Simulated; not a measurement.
**BAs monolayer under uniaxial strain along the armchair direction, normal to a, with the width clamped**

Aim: how do the optical modes of BAs monolayer shift and split under this strain?

Method: DFT PBE, scalar-relativistic, plane waves, PAW; PAW set soft_1.

### Step 1. The structure

The cell holds 2 atoms: 1 B and 1 As. Its edges and angles: a = 3.390 Å, b = 3.390 Å, c = 23.800 Å, α = 90.0°, β = 90.0°, γ = 120.0°. Vacuum lies along c. The height across the vacuum is the one that the program set for its solve, not the one typed.

### Step 2. Bringing the structure to rest

The cell and atoms are relaxed, since residual forces and stress would shift the frequencies. The program lengthens the typed cell of 20.0 Å along the normal to 23.8 Å, as its cut-off of the electrostatics needs, and moves no atom.

File input.yaml:

```yaml
crystal:
  lattice:
    - [3.39, 0.0, 0.0]
    - [-1.695, 2.93583, 0.0]
    - [0.0, 0.0, 20.0]
  atoms:
    - { symbol: B, position: [0.333333, 0.666667, 0.5] }
    - { symbol: As, position: [0.666667, 0.333333, 0.5] }
  periodic: [true, true, false]
kpoints:
  mp_grid: { grid: [9, 9, 1] }
hamiltonian:
  xc: pbe
  pseudopotentials: { kind: paw, paw: { folder: soft_1 } }
scf:
  occupations: { method: gaussian, width: 0.02 }
output:
  forces: true
  stress: true
  eigenvalues: true
  write_density: true
  write_potential: true
  elf: true
  volumetric_format: npy
relax:
  adjacent_minimum: "off"
  f_tol: 0.005
  max_steps: 80
  cell: { stress_2d_tol: 0.02 }
```

Command:

```console
$ dft run input.yaml --threads 4 --pin off --max-ram 16384MiB --backend cpu --events-out ev --progress --plain --runs-dir out
```

Numbers of over 12 decimals in the logs are rounded to 6 here.

The log of the run:

```text
Warning: crystal.periodic: the lattice vector that does not repeat stood 0.000° off the slab's normal, 20.000 Å along it as the deck builds it. The run solves the slab on a vector along the normal, 23.800 Å long, with every atom where it was (on the deck's vector they left 20.00 Å outside them, and the widest stretch free of ions among them is 0.00 Å). A fractional position that the run reports is one of the run's ce [...]
Warning: the atoms were moved onto the symmetric positions of the space group found under crystal.symmetry.tolerance 1.0e-5 (fractional; no operation is sought that the atoms, as they stand in a round, miss by more than twice it, and no atom is moved by as much as it), and the run uses the moved positions. Before a round's move an operation carried an atom to 3.39e-6 Å from where it should land, the largest such dist [...]
crystal.periodic: the lattice vector that does not repeat stood 0.000° off the slab's normal, 20.000 Å along it as the deck builds it. The run solves the slab on a vector along the normal, 23.800 Å long, with every atom where it was (on the deck's vector they left 20.00 Å outside them, and the widest stretch free of ions among them is 0.00 Å). A fractional position that the run reports is one of the run's cell, which [...]
Engine: dft, aarch64-unknown-linux-gnu
Pseudopotentials: kind: paw
Pseudopotential: B, paw, valence charge 3, recommended cutoff 420 eV (normal), soft_1/B.paw
Pseudopotential: As, paw, valence charge 15, recommended cutoff 420 eV (normal), soft_1/As.paw
Functional definition: PBE
  parameter kappa = 0.804
  parameter beta = 0.066725
  exchange = pbe_x(kappa = kappa, mu = beta*pi^2/3)
  correlation = pbe_c(beta = beta)
Crystal: 2 atoms, lattice volume = 236.869 Å³
Basis set: ecut = 420 eV, 4663 PW (Γ), exchange–correlation on 48×48×320 points (8 copies of the dense FFT grid, shifted against one another)
Bands: 13, of which v1, the nominal top of the filled ones, is band 9 counted from 1 (8 counted from 0)
Symmetry: 12 space group operations
Space group: P-6m2 (ITA 187), of the structure as read, at distance tolerance 6.2e-5 Å
k-points: 12 of 81 (time reversal used)
Non-local potential: B, projectors of the file, l = 0: 2, l = 1: 2, l = 2: 1
Non-local potential: As, projectors of the file, l = 0: 2, l = 1: 2, l = 2: 3, l = 3: 1
PAW form: soft (Blöchl's): semilocal exchange-correlation on the pseudo side does not see the compensation charge
PAW one-centre angular grid: B, 110 points (default); XC on 64 Gauss nodes
PAW one-centre angular grid: As, 590 points (default); XC on 64 Gauss nodes
Initial density: superposition of atomic densities (neutral atoms: chi_scale 0, normalization atom)
Initial wavefunctions: pseudopotential atomic-orbital guess
Functional: x = pbe(κ = 0.804, μ = 0.219515), c = pbe(β = 0.066725)
SCF iter   1: F=—  HF=-5011.979485 eV  |F-HF|=—  |Δ(HF+E_count)|=         —  Δρ=2.62e-2  dr2=2.31e0  ethr=3.10e-3  ⟨swp⟩=9.6  Hψ=1274  notcnv=0
preconditioner: auto → none  [insulator: Δε(μ)=0.163 eV  Ē_g=11.514 eV  σ=0.020 eV  W_gap=1.00  n_scr=12 (ndim 8)  ℏωp=6.8 eV  f_vac=0.792  D(μ)=0.00/eV (n_scr^D=0)  ε∞_Penn≈1.4]
SCF iter   2: F=—  HF=-5011.458725 eV  |F-HF|=—  |Δ(HF+E_count)|=   5.21e-1  Δρ=1.28e-2  dr2=4.43e-1  ethr=3.10e-3  ⟨swp⟩=4.2  Hψ=433  notcnv=0
SCF iter   3: F=—  HF=-5011.353654 eV  |F-HF|=—  |Δ(HF+E_count)|=   1.05e-1  Δρ=5.09e-3  dr2=3.75e-2  ethr=2.46e-3  ⟨swp⟩=2.8  Hψ=305  notcnv=0
SCF iter   4: F=—  HF=-5011.348234 eV  |F-HF|=—  |Δ(HF+E_count)|=   5.42e-3  Δρ=1.17e-3  dr2=2.16e-3  ethr=2.08e-4  ⟨swp⟩=3.8  Hψ=355  notcnv=0
SCF iter   5: F=—  HF=-5011.348056 eV  |F-HF|=—  |Δ(HF+E_count)|=   1.78e-4  Δρ=2.01e-4  dr2=6.06e-5  ethr=1.20e-5  ⟨swp⟩=3.2  Hψ=364  notcnv=0
SCF iter   6: F=—  HF=-5011.348059 eV  |F-HF|=—  |Δ(HF+E_count)|=   2.77e-6  Δρ=3.09e-5  dr2=1.11e-6  ethr=3.36e-7  ⟨swp⟩=2.9  Hψ=235  notcnv=0
iter 7 did not close the SCF: its close was put off until two iterations running show no level that it waits for move by more than its bar (scf_convergence_deferred on its scf_iter line)
SCF iter   7: F=-5011.348060 eV  HF=-5011.348060 eV  |F-HF|=5.40e-8  |Δ(HF+E_count)|=   1.33e-6  Δρ=5.92e-6  dr2=9.35e-8  ethr=5.56e-10  ⟨swp⟩=17.7  Hψ=1835  notcnv=0
SCF iter   8: F=-5011.348060 eV  HF=-5011.348060 eV  |F-HF|=2.69e-10  |Δ(HF+E_count)|=   4.86e-9  Δρ=2.89e-7  dr2=1.50e-10  ethr=5.20e-10  ⟨swp⟩=8.6  Hψ=1054  notcnv=0
SCF 1 converged in 8 iterations: F = -5011.348060 eV  dr2 = 1.50e-10
  greatest PAW one-centre occupation: 0.999 electrons in one spin orbital (limit 2), on the As atom at site 1 (counted from 0), in its partial waves of l = 2
relax step   1: F+E_penalty+E_count = -5011.34806023 eV  Δ(F+E_penalty+E_count) = +0.000e0 eV  max|allowed force component| = 1.839e-16 eV/Å  Δτ_max = 0.0000 Å  P = -0.260 N/m  Ω = 236.869 Å³  fix = [c, alpha, beta]  reactions: c -0.000 N/m  (8 SCF iters, dr2 threshold 1.00e-7 eV, accepted)
Crystal: 2 atoms, lattice volume = 236.437 Å³
Basis set: ecut = 420 eV, 4651 PW (Γ), exchange–correlation on 48×48×320 points (8 copies of the dense FFT grid, shifted against one another)
Initial density: handed on by an earlier stage of this run
Initial wavefunctions: those handed on with the density
iter 1 solved again at ethr=4.54e-7 eV; its pass at ethr=3.10e-3 eV (dr2=8.17e-5 eV) is discarded
SCF iter   1: F=—  HF=-5011.348328 eV  |F-HF|=—  |Δ(HF+E_count)|=         —  Δρ=1.40e-4  dr2=8.08e-5  ethr=4.54e-7  ⟨swp⟩=2.6  Hψ=1129  notcnv=0
preconditioner: auto → none  [insulator: Δε(μ)=0.750 eV  Ē_g=10.963 eV  σ=0.020 eV  W_gap=1.00  n_scr=12 (ndim 8)  ℏωp=6.8 eV  f_vac=0.806  D(μ)=0.00/eV (n_scr^D=0)  ε∞_Penn≈1.4]
SCF iter   2: F=—  HF=-5011.348299 eV  |F-HF|=—  |Δ(HF+E_count)|=   2.85e-5  Δρ=5.20e-5  dr2=8.54e-6  ethr=4.49e-7  ⟨swp⟩=2.2  Hψ=203  notcnv=0
SCF iter   3: F=—  HF=-5011.348297 eV  |F-HF|=—  |Δ(HF+E_count)|=   2.20e-6  Δρ=1.55e-5  dr2=5.39e-7  ethr=4.75e-8  ⟨swp⟩=2.9  Hψ=218  notcnv=0
SCF iter   4: F=-5011.348297 eV  HF=-5011.348297 eV  |F-HF|=4.89e-9  |Δ(HF+E_count)|=   7.91e-8  Δρ=4.69e-6  dr2=3.87e-8  ethr=9.37e-10  ⟨swp⟩=15.4  Hψ=1416  notcnv=0
SCF 2 converged in 4 iterations: F = -5011.348297 eV  dr2 = 3.87e-8
  Residual-converged pass: ⟨swp⟩=1.0  Hψ=204  notcnv=0  max |occ|·‖R‖ = 6.9e-9 eV (tolerance 1.0e-8 eV)  dr2=3.87e-8  dr2_onsite=8.41e-9  max |Δocc| = 7.2e-165
relax step   2: F+E_penalty+E_count = -5011.34829699 eV  Δ(F+E_penalty+E_count) = -2.368e-4 eV  max|allowed force component| = 3.308e-16 eV/Å  Δτ_max = 0.0000 Å  P = -0.115 N/m  Ω = 236.437 Å³  energy of the carried Pulay correction = +2.458e-5 eV  fix = [c, alpha, beta]  reactions: c -0.000 N/m  (4 SCF iters, dr2 threshold 1.69e-7 eV, accepted)
Crystal: 2 atoms, lattice volume = 236.096 Å³
iter 1 solved again at ethr=2.83e-7 eV; its pass at ethr=3.10e-3 eV (dr2=5.10e-5 eV) is discarded
SCF iter   1: F=—  HF=-5011.348395 eV  |F-HF|=—  |Δ(HF+E_count)|=         —  Δρ=1.12e-4  dr2=5.09e-5  ethr=2.83e-7  ⟨swp⟩=2.6  Hψ=1129  notcnv=0
preconditioner: auto → none  [insulator: Δε(μ)=0.750 eV  Ē_g=10.971 eV  σ=0.020 eV  W_gap=1.00  n_scr=12 (ndim 8)  ℏωp=6.8 eV  f_vac=0.806  D(μ)=0.00/eV (n_scr^D=0)  ε∞_Penn≈1.4]
SCF iter   2: F=—  HF=-5011.348376 eV  |F-HF|=—  |Δ(HF+E_count)|=   1.84e-5  Δρ=4.18e-5  dr2=5.34e-6  ethr=2.83e-7  ⟨swp⟩=2.3  Hψ=204  notcnv=0
SCF iter   3: F=—  HF=-5011.348368 eV  |F-HF|=—  |Δ(HF+E_count)|=   8.23e-6  Δρ=1.32e-5  dr2=3.67e-7  ethr=2.97e-8  ⟨swp⟩=3.0  Hψ=221  notcnv=0
SCF iter   4: F=-5011.348368 eV  HF=-5011.348368 eV  |F-HF|=4.98e-9  |Δ(HF+E_count)|=   3.25e-8  Δρ=4.01e-6  dr2=2.80e-8  ethr=1.83e-10  ⟨swp⟩=15.0  Hψ=1373  notcnv=0
SCF 3 converged in 4 iterations: F = -5011.348368 eV  dr2 = 2.80e-8
relax step   3: F+E_penalty+E_count = -5011.34836784 eV  Δ(F+E_penalty+E_count) = -7.085e-5 eV  max|allowed force component| = 2.567e-16 eV/Å  Δτ_max = 0.0000 Å  P = +0.001 N/m  Ω = 236.096 Å³  energy of the carried Pulay correction = +4.406e-5 eV  fix = [c, alpha, beta]  reactions: c +0.000 N/m  (4 SCF iters, dr2 threshold 3.30e-8 eV, accepted)
Initial wavefunctions: pseudopotential atomic-orbital guess (no wavefunctions were taken with the density)
iter 1 solved again at ethr=1.37e-7 eV; its pass at ethr=3.10e-3 eV (dr2=2.46e-5 eV) is discarded
SCF iter   1: F=—  HF=-5011.348339 eV  |F-HF|=—  |Δ(HF+E_count)|=         —  Δρ=4.58e-6  dr2=2.96e-8  ethr=1.37e-7  ⟨swp⟩=5.8  Hψ=1895  notcnv=0
preconditioner: auto → none  [insulator: Δε(μ)=0.755 eV  Ē_g=10.968 eV  σ=0.020 eV  W_gap=1.00  n_scr=12 (ndim 8)  ℏωp=6.8 eV  f_vac=0.806  D(μ)=0.00/eV (n_scr^D=0)  ε∞_Penn≈1.4]
SCF iter   2: F=—  HF=-5011.348326 eV  |F-HF|=—  |Δ(HF+E_count)|=   1.31e-5  Δρ=2.39e-6  dr2=8.39e-9  ethr=1.65e-10  ⟨swp⟩=4.2  Hψ=403  notcnv=0
SCF iter   3: F=—  HF=-5011.348326 eV  |F-HF|=—  |Δ(HF+E_count)|=   3.54e-9  Δρ=1.05e-6  dr2=2.01e-9  ethr=4.66e-11  ⟨swp⟩=2.2  Hψ=200  notcnv=0
SCF iter   4: F=—  HF=-5011.348326 eV  |F-HF|=—  |Δ(HF+E_count)|=  7.28e-10  Δρ=1.57e-7  dr2=3.85e-11  ethr=1.12e-11  ⟨swp⟩=2.8  Hψ=227  notcnv=0
SCF iter   5: F=-5011.348326 eV  HF=-5011.348326 eV  |F-HF|=6.37e-12  |Δ(HF+E_count)|=  8.19e-12  Δρ=5.07e-8  dr2=3.05e-12  ethr=1.00e-12  ⟨swp⟩=8.7  Hψ=1059  notcnv=0
SCF 4 converged in 5 iterations: F = -5011.348326 eV  dr2 = 3.05e-12
relax step   4: F+E_penalty+E_count = -5011.34832619 eV  Δ(F+E_penalty+E_count) = +4.165e-5 eV  max|allowed force component| = 2.567e-16 eV/Å  Δτ_max = 0.0000 Å  P = -0.000 N/m  Ω = 236.096 Å³  fix = [c, alpha, beta]  reactions: c -0.000 N/m  stress off target by 2.12e-4 N/m on what of the cell is left free  SCF on the basis re-selected at this cell (its energy is not comparable with the rows above)  (5 SCF iters)
basis re-selected at this cell: Δ(F+E_penalty+E_count) = +4.165e-5 eV, ΔP = -0.001 N/m vs the last step (what re-selecting the basis moved, of the pressure what is left beyond the Pulay correction that the steps carried, after the strain that the cell walked since its last selection, with what the two solves' SCF thresholds leave and, on support functions, any second-order correction that the steps lacked; it is no m [...]
SCF converged after 5 iterations
Free energy (F): -5011.348326 eV
Harris-Foulkes:  -5011.348326 eV  (|F-HF|=6.37e-12)
Internal energy: -5011.348326 eV  (E = F + TS)
E sigma→0 (E₀):  -5011.348326 eV
Fermi energy:    -4.530858 eV
--- Per-component energies (eV) ---
  E_band       = -491.883515
  E_kinetic    = 144.127967
  E_local      = -17926.405050  (includes V_loc(G=0)·N_el)
  E_nonlocal   = -384.087625
  E_hartree    = 8950.260626
  E_xc         = -101.646212
  E_vxc        = -110.235849  (∫ρ·V_xc dr)
  E_paw        = -2092.202769  (= ΣΔE_a)
  E_vpaw       = -115.804137  (= ΣTr[D̂ρ^β])
  E_aug_tail   = 0.000001  (compensation charges beyond the density's cutoff)
  E_ewald      = 6398.604736
  E_smearing   = -0.000000  (= −TS)
  E_closure    = 0.000000  (closes the sum)
  Σ components = -5011.348326   (vs F -5011.348326, Δ=0.00e0)
--- Forces (eV/Å), atoms counted from 1 ---
  atom   1  B     -0.00000000    -0.00000000     0.00000000
  atom   2  As    -0.00000000    -0.00000000     0.00000000
  max |Σ_I F_I| component: 5.23e-16 eV/Å
--- 2D stress c σ (N/m, compression-positive) ---
       -0.000212      -0.000000       0.000000
        0.000000      -0.000212       0.000000
        0.000000       0.000000       0.000000
  P = ½ c Tr σ = -0.0002 N/m
--- Band table (eV; the first three rows and the last of 12) ---
  k-point 0: bands = [... 5 lower, -18.7266, -8.8248, -6.4434, -6.4434, -1.3031 (-1.3032°), -1.1161 (-1.1162°), -0.2618, -0.0914]
  k-point 1: bands = [... 5 lower, -18.5566, -8.6319, -7.4924, -6.7965, -1.1074 (-1.1075°), -0.9687 (-0.9688°), -0.0538, 0.4668]
  k-point 2: bands = [... 5 lower, -18.0584, -9.4844, -8.0640, -7.5000, -1.5593, -0.4188 (-0.4189°), 0.2050, 0.6517]
  k-point 11: bands = [... 5 lower, -15.8433, -12.7974, -10.8887, -4.9085, -4.1533, 1.5115, 1.6924, 3.5698]
  ° read free of the cell's end (the report's vacuum.weakly_bound_levels)
--- Relaxed structure (3 steps of the walk, 3 accepted, 1 SCFs on fresh bases) ---
  F+E_penalty+E_count = -5011.34832619 eV   max|allowed force component| = 2.567e-16 eV/Å   (the final SCF, on the basis selected at the relaxed cell)
  cell:  # Å, volume = 236.0959 Å³
    - [3.384468, 0.0, 0.0]
    - [-1.692234, 2.931036, 0.0]
    - [0.0, 0.0, 23.8]
  atoms:
    - { symbol: B, position: [0.333333, 0.666667, 0.420168] }
    - { symbol: As, position: [0.666667, 0.333333, 0.420168] }
```

The job ended after 4.1 s (4 threads of Arm Neoverse V2, shared host; peak memory 0.47 GiB).

Step by step:

```tsv
step	energy less that of the first step (eV)	largest force component (eV/Å)	volume (Å³)
1	0.0000	0.0000	236.87
2	-0.0002	0.0000	236.44
3	-0.0003	0.0000	236.10
4*	-0.0003	0.0000	236.10
```

Relaxation steps marked * repeat the geometry before them on a plane-wave basis chosen anew for their cell, so energy and pressure can jump there.

The run keeps the 12 symmetry operations that it works with, so distortions that break them were not tested.

```tsv
cell as run	before	after	change
a (Å)	3.390	3.384	-0.2 %
b (Å)	3.390	3.384	-0.2 %
```

The relaxed structure:

```xyz
2
Lattice="3.3845 0.0000 0.0000 -1.6922 2.9310 0.0000 0.0000 0.0000 23.8000" Properties=species:S:1:pos:R:3
B     0.0000    1.9540   10.0000
As    1.6922    0.9770   10.0000
```

This step gave:

* gap on the k-mesh: 0.7552 eV
* area per atom: 4.96 Å²

Electrostatic potential energy in the ab plane at fractional z = 0.420, with atoms of B and As within 0.2 Å of it. With pseudopotentials it is smooth inside the atoms' cores, unlike the true potential.

Ten even steps from '0' (-47 eV) to '9' (17 eV):
```
66666655555666666
66666543345666666
66665310135666666
66652000025666666
66530000035665555
55410000145544444
45300000354333333
45310013543345433
45432345434677643
45555554347999743
56666653369999633
66666643479997434
66666543579975345
66666543467643456
66666543344334566
66666543333345666
66666654444566666
```
Columns run along a (3.4 Å; values clipped at the 3rd and 97th percentile), rows up along b (3.4 Å). Atoms in or near the plane, at fractional coordinates: B at (0.33, 0.67), As at (0.67, 0.33).

Valence density in the ab plane at fractional z = 0.420, with atoms of B and As within 0.2 Å of it. It is the smooth field of the valence electrons, not physical close to the nuclei.

Values in e/Å³, 14 rows by 14 columns, each cell a mean:
```
 0  0  0  0  0  1  1  1  1  0  0  0  0  0
 0  0  0  0  1  1  1  1  1  0  0  0  0  0
 0  0  0  1  1  1  1  1  1  0  0  0  0  0
 0  0  1  1  1  1  1  1  1  0  0  0  0  0
 1  1  1  1  0  0  1  1  1  1  1  1  0  1
 1  1  1  1  1  1  1  1  1  1  1  1  1  1
 1  1  1  1  1  1  1  1  1  3  6  5  2  1
 1  1  1  1  1  1  1  1  4 15 20 12  4  1
 1  0  0  0  0  1  1  3 14 35 33 14  3  1
 0  0  0  0  0  1  1  7 23 37 22  6  1  1
 0  0  0  0  0  1  2  6 15 15  6  2  1  0
 0  0  0  0  0  1  1  3  5  3  1  1  0  0
 0  0  0  0  0  1  1  1  1  1  1  0  0  0
 0  0  0  0  0  1  1  1  1  1  0  0  0  0
```
Columns run along a (3.4 Å), rows up along b (3.4 Å). Atoms in or near the plane, at fractional coordinates: B at (0.33, 0.67), As at (0.67, 0.33).

ELF in the ab plane at fractional z = 0.420, with atoms of B and As within 0.2 Å of it. It is the smooth field of the valence electrons, not physical close to the nuclei.

Values, 14 rows by 14 columns, each cell a mean:
```
0.05 0.10 0.24 0.47 0.70 0.84 0.88 0.88 0.83 0.67 0.43 0.21 0.09 0.04
0.13 0.23 0.38 0.54 0.67 0.75 0.77 0.75 0.69 0.55 0.36 0.21 0.12 0.10
0.33 0.44 0.53 0.53 0.43 0.35 0.38 0.48 0.57 0.54 0.43 0.31 0.24 0.24
0.57 0.67 0.64 0.40 0.12 0.05 0.14 0.44 0.65 0.67 0.55 0.44 0.39 0.44
0.75 0.82 0.70 0.28 0.02 0.04 0.33 0.70 0.81 0.73 0.59 0.51 0.51 0.60
0.84 0.88 0.72 0.29 0.10 0.34 0.74 0.88 0.82 0.67 0.52 0.48 0.55 0.69
0.86 0.88 0.71 0.42 0.41 0.73 0.88 0.84 0.70 0.45 0.30 0.32 0.49 0.72
0.84 0.82 0.67 0.55 0.67 0.83 0.83 0.70 0.43 0.17 0.11 0.18 0.45 0.71
0.76 0.70 0.57 0.57 0.70 0.76 0.69 0.46 0.17 0.08 0.07 0.17 0.47 0.69
0.58 0.46 0.40 0.48 0.60 0.61 0.51 0.27 0.09 0.07 0.11 0.29 0.52 0.61
0.33 0.23 0.24 0.35 0.47 0.52 0.45 0.27 0.14 0.15 0.28 0.45 0.50 0.46
0.14 0.10 0.15 0.27 0.42 0.52 0.52 0.44 0.39 0.43 0.50 0.49 0.40 0.27
0.05 0.05 0.12 0.27 0.46 0.61 0.67 0.68 0.68 0.66 0.58 0.44 0.26 0.12
0.03 0.05 0.14 0.34 0.58 0.75 0.82 0.84 0.82 0.73 0.56 0.33 0.14 0.05
```
Columns run along a (3.4 Å), rows up along b (3.4 Å). Atoms in or near the plane, at fractional coordinates: B at (0.33, 0.67), As at (0.67, 0.33).

(Part 1 of 3 ends here.)

[Logs are printed without paths, hosts, clocks, repeated set-up lines and the standing remarks that a program may print on its own settings, such as how far it seeks lower states.]

[Hosts, paths, dates, database ids (printed as entryN), source tags and the programs' standing remarks are cut or masked in the printed files.]
